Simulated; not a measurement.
Computed results, one entry a study.

## How cost and error scale: AlP(100) slab, H on both faces (72 atoms) repeated

The cell holds 72 atoms: 18 Al, 18 P and 36 H. Cell: a = 11.589 Å, b = 11.589 Å, c = 15.829 Å, α = 90.0°, β = 90.0°, γ = 90.0°. It derives from AlP (zinc-blende). zinc-blende AlP (a = 5.463 A), (100) slab of 4 atomic planes, 3 x 3 surface cells, H on the broken bonds of both faces, 10 A of vacuum; displaced by a Gaussian of 0.02 A. Regions: slab, 36 atoms (18 Al and 18 P); hydrogen, 36 atoms (36 H). Vacuum lies along c.

- method: Kohn-Sham DFT, RPBE, PAW (set soft_2), plane waves (and 1 further level or step)
- program: unnamed code
- settings of one run: cutoff 420 eV, 3×3×1 k-mesh, Gaussian occupations, smearing width 0.05 eV, threads 4, outputs asked (dos, eigenvalues, forces, populations), repeats 1×1×1, PAW set soft 2
- cost: 6 runs, 54 min in all on 4 threads of Arm Neoverse V1, shared host (the runs of this entry)
- notes: 11 levels are partly filled, by over 2 % (on the run’s k-points): no clear gap opens at this level. The electron count left by the hydrogen caps can be the cause. Levels of broken or missing bonds inside a gap of the host would look the same. The geometry was built by rule, was displaced at random and isn’t relaxed at this level: its force components are 0.55 eV/Å r.m.s. Beside vacuum, support functions can miss their usual error bounds without a warning.
- free energy per atom: -332.7895 eV/atom
- r.m.s. force component: 0.5513 eV/Å
- wall time of the 6 DFT runs: 54 min

Repeating the cell at Γ samples more k-points: in plane waves the energy difference from the dense mesh goes from 27.5 meV/atom at 72 atoms to -0.0366 at 288, and the force difference from 105 to 37 meV/Å. At equal size the support functions lie 1.6 meV/atom below plane waves, likely because their grid holds more waves than 420 eV; no run tests this.

[Hosts, paths, dates, database ids (printed as entryN), source tags and the programs' standing remarks are cut or masked in the printed files.]
